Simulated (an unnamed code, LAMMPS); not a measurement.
# Molecular dynamics of glassy 38BaO-62TiO2 (mol %) (110 atoms), part 3 of 3

Wanted: a short trajectory of glassy 38BaO-62TiO2 (mol %) (110 atoms) with its pair distributions.

unnamed code; Kohn-Sham DFT, PBE, PAW (set soft_2), plane waves.

The cell: 16 Ba, 26 Ti and 68 O. The quench rate of 20 K/ps far exceeds what a furnace or splat quench reaches. The starting topology of bonds comes from the classical model. Sampling is at Γ alone, for a cell whose shortest periodic width is 12 Å. Spin–orbit coupling is left out.

So far, density (g/cm³): step 5 (structure statistics late in the run) 4.47.

### Step 6. Single point at the last frame

The last frame is solved again with fuller output, to read the electronic structure of a thermally displaced geometry.

The input, input.yaml:

```yaml
crystal:
  lattice:
    - [11.89054, 0.0, 0.0]
    - [0.0, 11.89054, 0.0]
    - [0.0, 0.0, 11.89054]
  atoms:
    - { symbol: Ba, position: [0.08668, 0.82291, 0.65182] }
    - { symbol: Ba, position: [0.27977, 0.52737, 0.60884] }
    - { symbol: Ba, position: [0.65004, 0.17666, 0.63526] }
    - { symbol: Ba, position: [0.46669, 0.59982, 0.99867] }
    - { symbol: Ba, position: [0.05328, 0.26286, 0.43127] }
    - { symbol: Ba, position: [0.26618, 0.30837, 0.96687] }
    - { symbol: Ba, position: [0.50295, 0.31771, 0.25925] }
    - { symbol: Ba, position: [0.97785, 0.58352, 0.14642] }
    - { symbol: Ba, position: [0.52968, 0.86869, 0.57962] }
    - { symbol: Ba, position: [0.35253, 0.78154, 0.31887] }
    - { symbol: Ba, position: [0.74323, 0.8642, 0.18523] }
    - { symbol: Ba, position: [0.8892, 0.42914, 0.74824] }
    - { symbol: Ba, position: [0.24278, 0.45481, 0.23776] }
    - { symbol: Ba, position: [0.50196, 0.0817, 0.03848] }
    - { symbol: Ba, position: [0.59074, 0.53914, 0.66189] }
    - { symbol: Ba, position: [0.31587, 0.80992, 0.85205] }
    - { symbol: Ti, position: [0.01685, 0.55606, 0.48092] }
    - { symbol: Ti, position: [0.98447, 0.0934, 0.65886] }
    - { symbol: Ti, position: [0.60073, 0.82863, 0.87197] }
    - { symbol: Ti, position: [0.53593, 0.3133, 0.8796] }
    - { symbol: Ti, position: [0.533, 0.5897, 0.37705] }
    - { symbol: Ti, position: [0.76451, 0.40701, 0.45371] }
    - { symbol: Ti, position: [0.78607, 0.04168, 0.90559] }
    - { symbol: Ti, position: [0.82964, 0.7476, 0.70383] }
    - { symbol: Ti, position: [0.39496, 0.26921, 0.51556] }
    - { symbol: Ti, position: [0.27472, 0.10403, 0.25263] }
    - { symbol: Ti, position: [0.38638, 0.0637, 0.75965] }
    - { symbol: Ti, position: [0.78307, 0.69069, 0.43002] }
    - { symbol: Ti, position: [0.06619, 0.76258, 0.35944] }
    - { symbol: Ti, position: [0.14895, 0.30359, 0.70582] }
    - { symbol: Ti, position: [0.15397, 0.0607, 0.89434] }
    - { symbol: Ti, position: [0.73826, 0.32897, 0.00383] }
    - { symbol: Ti, position: [0.26585, 0.03345, 0.55054] }
    - { symbol: Ti, position: [0.81494, 0.96957, 0.49168] }
    - { symbol: Ti, position: [0.98558, 0.25491, 0.06472] }
    - { symbol: Ti, position: [0.00706, 0.99215, 0.27538] }
    - { symbol: Ti, position: [0.7812, 0.18401, 0.25255] }
    - { symbol: Ti, position: [0.13389, 0.56991, 0.89973] }
    - { symbol: Ti, position: [0.54248, 0.0575, 0.35422] }
    - { symbol: Ti, position: [0.96944, 0.82283, 0.97566] }
    - { symbol: Ti, position: [0.19082, 0.83208, 0.10428] }
    - { symbol: Ti, position: [0.79107, 0.62722, 0.9438] }
    - { symbol: O, position: [0.92149, 0.77733, 0.828] }
    - { symbol: O, position: [0.72191, 0.29718, 0.16988] }
    - { symbol: O, position: [0.03929, 0.45318, 0.57504] }
    - { symbol: O, position: [0.77392, 0.62013, 0.78938] }
    - { symbol: O, position: [0.08574, 0.16525, 0.99367] }
    - { symbol: O, position: [0.14135, 0.92604, 0.975] }
    - { symbol: O, position: [0.65545, 0.94883, 0.95593] }
    - { symbol: O, position: [0.95154, 0.55971, 0.93361] }
    - { symbol: O, position: [0.50394, 0.71481, 0.81307] }
    - { symbol: O, position: [0.66226, 0.66221, 0.32948] }
    - { symbol: O, position: [0.90626, 0.17476, 0.16396] }
    - { symbol: O, position: [0.34066, 0.77001, 0.07931] }
    - { symbol: O, position: [0.74422, 0.16215, 0.99101] }
    - { symbol: O, position: [0.10511, 0.06882, 0.56935] }
    - { symbol: O, position: [0.99404, 0.89932, 0.15889] }
    - { symbol: O, position: [0.54242, 0.30539, 0.04157] }
    - { symbol: O, position: [0.40178, 0.11128, 0.60639] }
    - { symbol: O, position: [0.25542, 0.95683, 0.19764] }
    - { symbol: O, position: [0.09851, 0.11007, 0.28018] }
    - { symbol: O, position: [0.45747, 0.56162, 0.24239] }
    - { symbol: O, position: [0.87018, 0.72753, 0.05684] }
    - { symbol: O, position: [0.86445, 0.03546, 0.33503] }
    - { symbol: O, position: [0.49258, 0.9446, 0.77209] }
    - { symbol: O, position: [0.86652, 0.88495, 0.62293] }
    - { symbol: O, position: [0.78999, 0.83682, 0.39113] }
    - { symbol: O, position: [0.68224, 0.33938, 0.84515] }
    - { symbol: O, position: [0.14643, 0.73803, 0.22943] }
    - { symbol: O, position: [0.66627, 0.00381, 0.4976] }
    - { symbol: O, position: [0.65112, 0.72311, 0.98153] }
    - { symbol: O, position: [0.88167, 0.32038, 0.97042] }
    - { symbol: O, position: [0.1481, 0.66744, 0.45225] }
    - { symbol: O, position: [0.29881, 0.89552, 0.5019] }
    - { symbol: O, position: [0.62598, 0.45986, 0.40512] }
    - { symbol: O, position: [0.15657, 0.42348, 0.80119] }
    - { symbol: O, position: [0.89948, 0.96528, 0.9831] }
    - { symbol: O, position: [0.22916, 0.52058, 0.99651] }
    [... 26 atom lines left out ...]
    - { symbol: O, position: [0.52878, 0.20372, 0.44196] }
    - { symbol: O, position: [0.27659, 0.11852, 0.41775] }
    - { symbol: O, position: [0.85919, 0.5265, 0.44333] }
    - { symbol: O, position: [0.43607, 0.09462, 0.24712] }
    - { symbol: O, position: [0.81862, 0.08164, 0.77028] }
    - { symbol: O, position: [0.27483, 0.22199, 0.17296] }
kpoints:
  mp_grid: { grid: [1, 1, 1] }
hamiltonian:
  xc: pbe
scf:
  occupations: { method: fixed }
output:
  forces: true
  stress: true
  populations: intrinsic
  dos:
    method: { smearing: { sigma: 0.15 } }
    de: 0.1
    projected: { site_lists: { Ba: [Ba], O: [O], Ti: [Ti] } }
  eigenvalues: true
  write_density: true
  write_potential: true
  volumetric_format: npy
```

Started as:

```sh
dft run input.yaml --threads 4 --pin off --max-ram 8192MiB --backend cpu --events-out ev --progress --plain --runs-dir out
```

Numbers of over 12 decimals in the logs are rounded to 6 here.

Output:

```text
[...]
Crystal: 110 atoms, lattice volume = 1681.143 Å³
Basis set: ecut = 420 eV, 32795 PW (Γ), exchange–correlation on 160×160×160 points (8 copies of the dense FFT grid, shifted against one another)
Bands: 550, of which v1, the nominal top of the filled ones, is band 440 counted from 1 (439 counted from 0)
Symmetry: 1 space group operations
[...]
k-points: 1
[...]
SCF iter   1: F=—  HF=-198923.669270 eV  |F-HF|=—  |Δ(HF+E_count)|=         —  Δρ=3.73e-3  dr2=2.59e-1  ethr=1.77e-3  ⟨swp⟩=5.0  Hψ=1943  notcnv=0  defer=105
[...]
SCF iter  12: F=-198923.649346 eV  HF=-198923.649346 eV  |F-HF|=1.95e-8  |Δ(HF+E_count)|=   1.26e-7  Δρ=2.01e-6  dr2=9.10e-8  ethr=1.14e-11  ⟨swp⟩=18.0  Hψ=5225  notcnv=0
SCF 1 converged in 12 iterations: F = -198923.649346 eV  dr2 = 9.10e-8
[...]
SCF converged after 12 iterations
Free energy (F): -198923.649346 eV
[...]
Internal energy: -198923.649346 eV  (E = F + TS)
E sigma→0 (E₀):  -198923.649346 eV
Fermi energy:    7.137292 eV
[...]
--- Forces (eV/Å), atoms counted from 1 ---
  atom   1  Ba    -0.11780252     0.18213250    -0.17273237
  atom   2  Ba     0.38444974    -0.21450641    -0.05773039
  atom   3  Ba     0.38624582     0.27702351     0.17991451
  atom   4  Ba     0.64582891    -0.63528240     0.53093994
  atom   5  Ba    -0.05896574    -0.32295259    -0.39496798
  atom   6  Ba     0.11883149     0.11501956    -0.18979855
  atom   7  Ba     1.15337229     0.34803670    -0.58842924
  atom   8  Ba     0.67685425    -1.52331191     1.03204997
  atom   9  Ba     0.11804456    -1.46631639    -0.02933727
  atom  10  Ba     0.04644099     0.44671673     0.04459553
  atom  11  Ba    -0.11118291     0.13750404    -0.44585067
  atom  12  Ba     0.17978645     0.23147125     0.65526746
  atom  13  Ba    -0.73319031     0.04939265     0.38134942
  atom  14  Ba     0.50624481    -0.25493923     0.09171055
[...]
atom 109  O      0.25392989     0.63816065    -0.83744946
  atom 110  O      0.41566320     2.35858995    -1.33602222
  max |Σ_I F_I| component: 7.52e-5 eV/Å
--- Stress (GPa, compression-positive) ---
        0.499875       0.897486       1.379863
        0.897486       1.603306      -1.393223
        1.379863      -1.393223      -0.386996
  P = ⅓ Tr σ = 0.5721 GPa (5.721 kbar)
--- Band table (eV) ---
[...]
--- intrinsic populations: 110 sites ---
  site symbol       q [e]
     0     Ba      8.2358
     1     Ba      8.2244
     2     Ba      8.2316
[...]
109      O      6.9128
  spilling = -0.000000 (of n_electrons = 880.000000)
```

It took 45 s on 4 threads of Arm Neoverse V2, shared host; peak memory 2.6 GiB; 2.9 min of CPU time.

The run gave:

```
free energy                                      : -198923.6493 eV
free energy per atom                             : -1808.3968 eV/atom
SCF cycles                                       : 12
pressure                                         : 0.5721 GPa
r.m.s. force component                           : 0.8579 eV/Å
longest force                                    : 3.53 eV/Å
Fermi energy                                     : 7.137 eV
gap (highest filled to lowest empty level) : 2.431 eV
```

Neighbours are counted within 2.98 Å (O-Ti), 3.74 Å (O-Ba), the cutoffs taken from the dynamics.

Length of the force by element and coordination:

| element | coordination | atoms | mean length of the force (eV/Å) | spread | least | most |
| --- | --- | --- | --- | --- | --- | --- |
| Ba | all | 16 | 0.756 | 0.476 | 0.239 | 1.96 |
| Ba | 7 | 1 | 0.828 | 0 | 0.828 | 0.828 |
| Ba | 8 | 3 | 0.58 | 0.344 | 0.239 | 1.05 |
| Ba | 9 | 6 | 1.13 | 0.525 | 0.444 | 1.96 |
| Ba | 10 | 3 | 0.416 | 0.214 | 0.252 | 0.718 |
| Ba | 11 | 3 | 0.500 | 0.0149 | 0.480 | 0.514 |
| O | all | 68 | 1.21 | 0.631 | 0.159 | 3.03 |
| O | 3 | 15 | 1.15 | 0.400 | 0.438 | 2.11 |
| O | 4 | 29 | 1.12 | 0.526 | 0.368 | 2.54 |
| O | 5 | 22 | 1.27 | 0.790 | 0.159 | 3.03 |
| O | 6 | 2 | 2.31 | 0.271 | 2.04 | 2.58 |
| Ti | all | 26 | 1.83 | 0.804 | 0.819 | 3.53 |
| Ti | 4 | 6 | 1.86 | 0.754 | 0.963 | 3.26 |
| Ti | 5 | 9 | 2.10 | 0.881 | 0.819 | 3.53 |
| Ti | 6 | 11 | 1.59 | 0.682 | 0.985 | 3.48 |

Intrinsic-atomic-orbital charges by element and coordination:

| element | coordination | atoms | mean charge (e) | spread | least | most |
| --- | --- | --- | --- | --- | --- | --- |
| Ba | all | 16 | 1.77 | 0.0082 | 1.76 | 1.79 |
| Ba | 7 | 1 | 1.77 | 0 | 1.77 | 1.77 |
| Ba | 8 | 3 | 1.78 | 0.0042 | 1.77 | 1.78 |
| Ba | 9 | 6 | 1.77 | 0.0114 | 1.76 | 1.79 |
| Ba | 10 | 3 | 1.77 | 0.004 | 1.76 | 1.77 |
| Ba | 11 | 3 | 1.77 | 0.0046 | 1.77 | 1.78 |
| O | all | 68 | -0.883 | 0.128 | -1.24 | -0.648 |
| O | 3 | 15 | -0.751 | 0.0617 | -0.850 | -0.648 |
| O | 4 | 29 | -0.916 | 0.116 | -1.11 | -0.718 |
| O | 5 | 22 | -0.915 | 0.119 | -1.24 | -0.712 |
| O | 6 | 2 | -1.04 | 0.0218 | -1.06 | -1.01 |
| Ti | all | 26 | 1.22 | 0.0512 | 1.09 | 1.30 |
| Ti | 4 | 6 | 1.19 | 0.053 | 1.09 | 1.25 |
| Ti | 5 | 9 | 1.22 | 0.0428 | 1.14 | 1.28 |
| Ti | 6 | 11 | 1.24 | 0.0467 | 1.14 | 1.30 |

Density of states as counts of states in windows of 1 eV (from the Fermi level), total and the larger projections:

| from (eV) | to (eV) | total | O p | Ti d |
| --- | --- | --- | --- | --- |
| -10 | -9 | 2.2 | 0.1 | 0.0 |
| -9 | -5 | 0.0 | 0.0 | 0.0 |
| -5 | -4 | 23.0 | 16.4 | 4.9 |
| -4 | -3 | 105.6 | 76.8 | 22.6 |
| -3 | -2 | 104.9 | 82.9 | 15.7 |
| -2 | -1 | 105.7 | 91.6 | 8.5 |
| -1 | 0 | 67.2 | 61.7 | 2.9 |
| 0 | 1 | 1.6 | 1.5 | 0.1 |
| 1 | 2 | 0.0 | 0.0 | 0.0 |
| 2 | 3 | 29.9 | 3.4 | 24.7 |
| 3 | 4 | 75.5 | 11.5 | 56.5 |
| 4 | 5 | 81.4 | 14.9 | 51.4 |

With fixed occupations the program's Fermi level is the highest filled level; weight inside the gap is the broadening of levels at its edges.

Between -26 and -10 eV lie 260 more states.

The stored curve holds about 670 of the 880 electrons; the rest, give or take the few that broadening carries across the Fermi level, lie in deeper levels below its range.

The levels nearest the highest filled one (over half full), pooled over k-points and spins:

| level less the highest filled one (eV) | occupation |
| --- | --- |
| -0.251 | 2 |
| -0.197 | 2 |
| -0.135 | 2 |
| -0.108 | 2 |
| -0.0514 | 2 |
| 0 | 2 |
| 2.43 | 0 |
| 2.47 | 0 |
| 2.60 | 0 |
| 2.64 | 0 |
| 2.69 | 0 |
| 2.70 | 0 |

Electrostatic potential energy in the ac plane at fractional y = 0.095, with atoms of Ba and Ti and O within 0.2 Å of it. With pseudopotentials it is smooth inside the atoms' cores, unlike the true potential.

Ten even steps from '0' (-31 eV) to '9' (13 eV), each cell a mean:
```
998766789988986322478999766789999
998521268511698877889998532478999
997300157511699999999998532478999
998632478877778899999998766789999
999887889974224789999999972159999
889999999862002689999999960028988
368999999973113789988888996578743
026999999987667899876567899998410
026889988888313899875446899998410
354127875576101799876567899854543
884017853357657999988888999500278
998779865568999999999999999721599
999999986579999999999999999999999
999999971028999876678999999999999
999999983149999741136899999999999
998899987779998730025899999878999
872028852236875553356558888888998
871017720004610058872004877889998
998789731015730179994115877899999
999999875457887899999889988999999
999999999889998766789999999999999
999999999999885211368999999999999
999999999999863000047999999999999
999999999999873000148999889999999
```
Columns run along a (11.9 Å; values clipped at the 3rd and 97th percentile), rows up along c (11.9 Å). Atoms in or near the plane, at fractional coordinates: Ba at (0.50, 0.04), Ti at (0.98, 0.66), Ti at (0.27, 0.25), O at (0.40, 0.61), O at (0.10, 0.28), O at (0.88, 0.55), O at (0.65, 0.25), O at (0.44, 0.25), O at (0.82, 0.77).

Valence density in the ac plane at fractional y = 0.095, with atoms of Ba and Ti and O within 0.2 Å of it. It is the smooth field of the valence electrons, not physical close to the nuclei.

Ten steps, logarithmic in the rise over the least value, from '0' (0.0 e/Å³) to '9' (8.9 e/Å³), each cell a mean:
```
124444212344323555431123454210000
013578644687532232210012466520000
012589744687531111000001466521000
112367532455432221100001245432000
223222222225775322100001257864101
232211111137997321000001368974212
642100011125775210011221246653356
973110011123454210123432112222589
974442111124787421134543211123589
656775324435898521123443112466656
246875346644565310012222113689742
124553234532222100011222112578631
001111235653100011111221101233310
000000257874200123321110000111100
011111247764101257763100001233210
124442234442112368874221112455321
257875347763356656655664222444321
257885379995579863347986422222211
134543268984578852236886321112211
011111124532245431123443110123321
000000000100012333211110000012221
000000000000024555531000000001110
012210000000135545542011221000000
123431000111135555542123443100000
```
Columns run along a (11.9 Å), rows up along c (11.9 Å). Atoms in or near the plane, at fractional coordinates: Ba at (0.50, 0.04), Ti at (0.98, 0.66), Ti at (0.27, 0.25), O at (0.40, 0.61), O at (0.10, 0.28), O at (0.88, 0.55), O at (0.65, 0.25), O at (0.44, 0.25), O at (0.82, 0.77).

Mean intrinsic-atomic-orbital charges: Ba +1.77, O -0.88, Ti +1.22 e. The largest share in the top eV of filled states is O p (94 % of the projected weight), and in the lowest eV of empty states Ti d (84 % of the projected weight).

The surroundings of O109, which has 3 bonded neighbours where the commonest count for O is 4, nearest first, numbered as they follow in the input and with coordinates relative to it.

| atom | x | y | z | distance (Å) | bonds | intrinsic-atomic-orbital charge (e) | Fx | Fy | Fz (eV/Å) |
| --- | --- | --- | --- | --- | --- | --- | --- | --- | --- |
| O109 | 0.00 | 0.00 | 0.00 | 0.00 | 3 | -0.81 | 0.25 | 0.64 | -0.84 |
| Ti23 | -0.39 | -0.48 | 1.61 | 1.72 | 4 | 1.25 | -0.48 | -0.73 | 1.74 |
| Ti18 | 1.97 | 0.14 | -1.32 | 2.38 | 6 | 1.24 | -0.63 | -0.83 | 1.50 |
| O89 | 0.69 | 0.22 | -2.66 | 2.75 | 4 | -0.72 | 0.18 | 0.51 | 0.13 |
| Ba3 | -2.00 | 1.13 | -1.61 | 2.81 | 11 | 1.77 | 0.39 | 0.28 | 0.18 |
| O101 | 2.74 | -0.85 | 0.18 | 2.88 | 3 | -0.80 | 0.21 | 0.68 | 0.12 |
| O55 | -0.88 | 0.96 | 2.62 | 2.93 | 3 | -0.76 | -0.82 | 0.07 | -0.55 |
| O66 | 0.57 | -2.34 | -1.75 | 2.98 | 4 | -0.85 | 0.15 | 1.25 | -1.54 |
| O77 | 0.96 | -1.38 | 2.53 | 3.04 | 3 | -0.69 | -0.17 | -0.96 | -0.73 |
| O93 | 2.27 | 1.91 | -1.01 | 3.14 | 4 | -0.77 | -1.01 | 0.46 | -0.17 |

The column of bonds counts only the pairs O-Ti within 2.98 Å, O-Ba within 3.74 Å; other neighbours, such as metal atoms beside each other in a compound, aren't counted, and periodic images can show an atom twice.

### Step 7. Outcome

```
mean temperature, second half                    : 655.9 K
temperature swing, second half                   : 30.54 K
free energy per atom                             : -1808.3968 eV/atom
pressure                                         : 0.5721 GPa
r.m.s. force component                           : 0.8579 eV/Å
gap (highest filled to lowest empty level) : 2.431 eV
wall time of the 3 DFT runs                      : 41 min
```

What this shows: Over the second half of 120 fs the temperature averages 656 K with swings of 31 K r.m.s. The count of bonds goes from 282 in the first frame to 283 in the last, by one set of cutoffs: 6 pairs passed out of them and 7 came within. The run spans 0.12 ps, too short for its means to be equilibrium values. With the cutoffs above, 38 % of Ba atoms have 9, 43 % of O atoms have 4 and 42 % of Ti atoms have 6 bonded neighbours. The highest filled and lowest empty levels differ by 2.43 eV (at Γ alone); a semilocal functional tends to put such gaps too low. In a disordered cell it changes from sample to sample, and tail or defect levels can set it.

What to keep in mind: The starting topology of bonds comes from the classical model; in DFT 6 of its 282 bonded pairs passed out of the cutoffs and 7 came within them. The pressure of a single frame lacks the kinetic term, about 0.59 GPa here.

[Logs are printed without paths, hosts, clocks, repeated set-up lines and the standing remarks that a program may print on its own settings, such as how far it seeks lower states.]

[Hosts, paths, dates, database ids (printed as entryN), source tags and the programs' standing remarks are cut or masked in the printed files.]
